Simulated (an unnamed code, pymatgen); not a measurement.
# Indexing a powder pattern

Radiation: neutrons of λ = 1.494 Å. One phase. It contains Ta, C and Be. Its calculated density is 12.23 g/cm³.

The pattern is calculated, not measured: kinematic powder neutron diffraction, constant wavelength, bound coherent scattering lengths of natural elements, Lorentz factor 1/(sin² θ cos θ), nuclear scattering alone (pymatgen; isotropic B of 0.79 Å² (Ta), 1.72 Å² (C) and 2.04 Å² (Be)). Listed are all lines between 5° and 120°.

```csv
2θ (°),I
26.010,11.7
32.437,0.3
42.039,100.0
53.497,22.3
57.864,56.6
63.970,0.2
64.491,7.5
67.919,0.1
74.060,31.4
82.715,54.0
84.926,0.5
91.675,0.3
93.875,20.5
95.288,0.3
101.154,36.6
112.310,1.3
113.841,16.3
119.821,0.8
```

**Task.** Index the lines, give the cell and say what the absences tell of the space group.

The lines index on hexagonal axes, where 1/d² = 4(h² + hk + k²)/(3a²) + l²/c². Least squares over the listed lines gives 4/(3a²) = 0.139803 and 1/c² = 0.090755 Å⁻².

| 2θ (°) | 1/d² obs | hkl | 1/d² calc |
| --- | --- | --- | --- |
| 26.010 | 0.09075 | 001 | 0.09075 |
| 32.437 | 0.13980 | 100 | 0.13980 |
| 42.039 | 0.23056 | 101 | 0.23056 |
| 53.497 | 0.36302 | 002 | 0.36302 |
| 57.864 | 0.41941 | 110 | 0.41941 |
| 63.970 | 0.50282 | 102 | 0.50282 |
| 64.491 | 0.51016 | 111 | 0.51016 |
| 67.919 | 0.55921 | 200 | 0.55921 |
| 74.060 | 0.64996 | 201 | 0.64997 |
| 82.715 | 0.78242 | 112 | 0.78243 |
| 84.926 | 0.81679 | 003 | 0.81679 |
| 91.675 | 0.92223 | 202 | 0.92223 |
| 93.875 | 0.95660 | 103 | 0.95659 |
| 95.288 | 0.97862 | 210 | 0.97862 |
| 101.154 | 1.06938 | 211 | 1.06937 |
| 112.310 | 1.23620 | 113 | 1.23620 |
| 113.841 | 1.25822 | 300 | 1.25822 |
| 119.821 | 1.34164 | 212 | 1.34164 |

Cell: a = 3.0882 Å, c = 3.3194 Å; volume 27.4 Å³.

In the true structure no condition holds for general hkl: the lattice is primitive. The space group sets no further condition on zones or rows. Absences alone leave P3, P-3, P312, P321, P3m1, P31m, P-31m, P-3m1, P6, P-6, P6/m, P622, P6mm, P-6m2, P-62m and P6/mmm; intensities must choose among them.

The cell's mass is ρV/1.6605 = 202 u, which 1 × TaBeC (201.97 u each) matches.

The pattern was computed from this structure, TaBeC, P-6m2 (no. 187):

| site | atom | x | y | z |
| --- | --- | --- | --- | --- |
| 1a | Ta | 0 | 0 | 0 |
| 1f | C | 2/3 | 1/3 | 1/2 |
| 1d | Be | 1/3 | 2/3 | 1/2 |

A made-up structure: cell and coordinates come from a PBEsol relaxation of a made-up starting structure.

Measured cost of the runs behind these results (TaBeC), all on 4 threads of Arm Neoverse V2, shared host:

| program | run | level | atoms | k-mesh | cutoff | wall time |
| --- | --- | --- | --- | --- | --- | --- |
| pymatgen | neutron powder pattern | – | – | – | – | 1.1 s |
| unnamed code | cell relaxation | PBEsol | 3 | 9×9×8 | 420 eV | 5.2 s |

[Logs are printed without paths, hosts, clocks, repeated set-up lines and the standing remarks that a program may print on its own settings, such as how far it seeks lower states.]

[A formula made up here can match a known compound.]
